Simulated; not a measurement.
# Bands, cutoff and cost in G0W0 for NiS2 (pentagonal sheet), part 2 of 2

Wanted: a G0W0 gap for NiS2 (pentagonal sheet) that is converged in bands and cutoff, or an estimate of the limit.

G0W0 on PBE, plane waves, PAW. Known limits of the many-body steps: not at the basis limit; coarse mesh for a sheet; no spin polarisation; d states lean on the start.

So far. Step 4 (844 empty bands, screening to 65 eV): Against the run with 4×4×1 mesh, 392 empty bands, screening to 39 eV, the gap moves by −0.23 eV.

In doubt: one-shot GW on d or f shells is unsure (steps 2, 3, 4, 5, 6), so the values of those runs are not to be relied on.

**5. 1550 empty bands, screening to 97.5 eV**

input.yaml reads:

```yaml
crystal:
  lattice:
    - [5.2194619928, 0.0, 0.0]
    - [0.0, 5.3295523512, 0.0]
    - [0.0, 0.0, 25.5]
  atoms:
    - { symbol: Ni, position: [0.0, 0.0, 0.5] }
    - { symbol: Ni, position: [0.5, 0.5, 0.5] }
    - { symbol: S, position: [0.1173714194, 0.3756028485, 0.4774467022] }
    - { symbol: S, position: [0.8826285806, 0.6243971515, 0.5225532978] }
    - { symbol: S, position: [0.3826285806, 0.8756028485, 0.4774467022] }
    - { symbol: S, position: [0.6173714194, 0.1243971515, 0.5225532978] }
  periodic: [true, true, false]
kpoints:
  mp_grid: { grid: [4, 4, 1] }
hamiltonian:
  xc: pbe
scf:
  occupations: { method: fixed }
gw:
  n_empty_bands: 1550
  ecut_chi: 97.5
  qp_bands: [v2, c2]
  qp_kpoints: band_edges
  screening: { model: contour_deformation }
```

Started as:

```
> dft run input.yaml --threads 8 --pin off --max-ram 17510MiB --backend cpu --events-out ev --progress --plain --runs-dir out
```

Numbers of over 12 decimals in the logs are rounded to 6 here.

What it wrote:

```text
[...]
Crystal: 6 atoms, lattice volume = 709.344 Å³
Basis set: ecut = 420 eV, 13853 PW (Γ)
Bands: 36, of which v1, the nominal top of the filled ones, is band 30 counted from 1 (29 counted from 0)
Symmetry: 4 space group operations
[...]
k-points: 9 of 16
[...]
7    32     -4.0814   -22.2270    -2.9908   -25.9739  0.6401    -3.2780    -3.3253  root
     8    29     -6.0404   -39.3231     7.8067   -31.4926  0.5582    -6.0642    -6.0641  root ?
     8    30     -6.0404   -39.3231     7.8067   -31.4926  0.5582    -6.0642    -6.0641  root ?
     8    31     -4.4709   -26.1091    -2.1260   -29.0753  0.6387    -3.5857    -3.6308  root
     8    32     -4.4709   -26.1091    -2.1260   -29.0753  0.6387    -3.5857    -3.6308  root
[key lines of the parts left out:]
SCF converged after 8 iterations
Free energy (F): -15289.247487 eV
Fermi energy:    -5.284847 eV
```

Elapsed: 22 min, on 8 threads of Intel Xeon 6975P-C (Granite Rapids), shared host; peak memory 15 GiB; 2 h of CPU time.

Numbers from this step:

- bands summed: 1580
- plane waves in the screening matrix: 1545
- G0W0 gap on the mesh: 1.802 eV
- k of the valence top: 0, 0, 0
- k of the conduction bottom: -0.5, -0.5, 0
- starting gap on the mesh: 0.8139 eV
- least direct G0W0 gap on the computed points: 2.114 eV

Against the run with 4×4×1 mesh, 844 empty bands, screening to 65 eV, the gap moves by −0.13 eV.

**6. Changing the k mesh: 2×2×1 mesh, 392 empty bands, screening to 39 eV**

Only the mesh changes. It samples the long-range screening, which converges on its own terms. Bands and cutoff differ from the step before, so it is read against an earlier run that matches them.

input.yaml: that of step 5 with these lines changed.

```diff
@@ -14,3 +14,3 @@
 kpoints:
-  mp_grid: { grid: [4, 4, 1] }
+  mp_grid: { grid: [2, 2, 1] }
 hamiltonian:
@@ -20,4 +20,4 @@
 gw:
-  n_empty_bands: 1550
-  ecut_chi: 97.5
+  n_empty_bands: 392
+  ecut_chi: 39.0
   qp_bands: [v2, c2]
```

What it wrote:

```text
[...]
Crystal: 6 atoms, lattice volume = 709.344 Å³
Basis set: ecut = 420 eV, 13853 PW (Γ)
Bands: 36, of which v1, the nominal top of the filled ones, is band 30 counted from 1 (29 counted from 0)
Symmetry: 4 space group operations
[...]
k-points: 4
[...]
2    32     -4.0150   -18.9944    -3.0694   -22.9923  0.6505    -3.0295    -3.0865  root
     3    29     -6.1113   -39.2549     7.4738   -31.4605  0.5746    -6.4429    -6.4318  root ?
     3    30     -6.1113   -39.2549     7.4738   -31.4605  0.5746    -6.4429    -6.4318  root ?
     3    31     -4.5301   -25.5126    -2.4655   -28.9853  0.6407    -3.4504    -3.5229  root
     3    32     -4.5301   -25.5126    -2.4655   -28.9853  0.6407    -3.4504    -3.5229  root
[key lines of the parts left out:]
SCF converged after 7 iterations
Free energy (F): -15289.140545 eV
Fermi energy:    -5.328966 eV
```

Wall time 17 s (8 threads); peak memory 4.1 GiB; 2 min of CPU time.

This step gave:

* bands summed: 422
* plane waves in the screening matrix: 405
* G0W0 gap on the mesh: 2.095 eV
* k of the valence top: 0, 0, 0
* k of the conduction bottom: -0.5, -0.5, 0
* starting gap on the mesh: 0.7989 eV
* least direct G0W0 gap on the computed points: 2.347 eV

Against the run with 4×4×1 mesh, 392 empty bands, screening to 39 eV, the gap moves by −0.06 eV.

**7. Side by side**

Times are wall times on 8 threads of Intel Xeon 6975P-C (Granite Rapids), shared host, good to a factor of about two.

```
 mesh        files            frequency  bands summed  cutoff (eV)  start (eV)  G0W0 (eV)     time  host memory (GiB)
4×4×1  default PAW  contour deformation           168         19.5       0.814      2.512     25 s                2.7
4×4×1  default PAW  contour deformation           422           39       0.814      2.154  1.8 min                6.4
4×4×1  default PAW  contour deformation           874           65       0.814      1.928  4.3 min                 13
4×4×1  default PAW  contour deformation          1580         97.5       0.814      1.802   22 min                 15
2×2×1  default PAW  contour deformation           422           39       0.799      2.095     17 s                4.1
```

How the two edges are built up, in eV (the quasiparticle level is the starting level plus Σx plus Σc less Vxc):

```
       run               edge  start      Σx     Σc     Vxc     Z     QP
 168 bands        valence top  -5.35  -31.50   4.59  -26.22  0.65  -6.03
 168 bands  conduction bottom  -4.47  -26.11  -2.01  -29.08  0.67  -3.52
 422 bands        valence top  -5.28  -33.91   5.44  -28.14  0.62  -5.61
 422 bands  conduction bottom  -4.47  -26.11  -1.95  -29.08  0.65  -3.46
 874 bands        valence top  -5.28  -33.91   5.61  -28.14  0.61  -5.44
 874 bands  conduction bottom  -4.47  -26.11  -2.01  -29.08  0.64  -3.51
1580 bands        valence top  -5.28  -33.91   5.62  -28.14  0.61  -5.43
1580 bands  conduction bottom  -4.47  -26.11  -2.13  -29.08  0.64  -3.63
```

 Where G0W0 reorders the edges (168 bands), the two states listed lie further apart at the start than the starting gap.

**8. Outcome**

```
168 bands, 19.5 eV                  : 2.512 eV
422 bands, 39 eV                    : 2.154 eV
874 bands, 65 eV                    : 1.928 eV
1580 bands, 97.5 eV                 : 1.802 eV
estimated limit in bands and cutoff : 1.65 eV
mesh and start                      : 4×4×1, PBE
```

**Reading.** A line in one over the bands through the two highest rungs gives 1.65 eV, −0.16 eV from the top rung; the pair below gives 1.72 eV, so the estimate is still falling. The rungs stand 0.86 eV (168 bands), 0.51 eV (422 bands), 0.28 eV (874 bands) and 0.16 eV (1580 bands) from it. From 168 to 1580 bands the gap moves by −0.71 eV while the time grows 54-fold. On the 2×2×1 mesh in place of 4×4×1 the gap differs by −0.06 eV, of which −0.02 eV is already in the start. The mesh in the plane is coarse for a sheet; gap and any exciton binding can still move on denser ones. The runs have no spin polarisation. For a closed low-spin shell that is the natural state; where a d or f shell is open it is a constraint, and the gap is then not the crystal's own. With d states at the gap, one-shot GW leans hard on its start.

[Paths, hosts, dates, memory and timing lines, banners, echoed tables and standing remarks are left out of the program output.]

[Logs are printed without paths, hosts, clocks, repeated set-up lines and the standing remarks that a program may print on its own settings, such as how far it seeks lower states.]

[Runs of the session that timed out or met a known fault of the program may be left out.]

[Cells called generated may have been cut or substituted from an entry of the Crystallography Open Database or the Materials Project.]

[Hosts, paths, dates, database ids (printed as entryN), source tags and the programs' standing remarks are cut or masked in the printed files.]
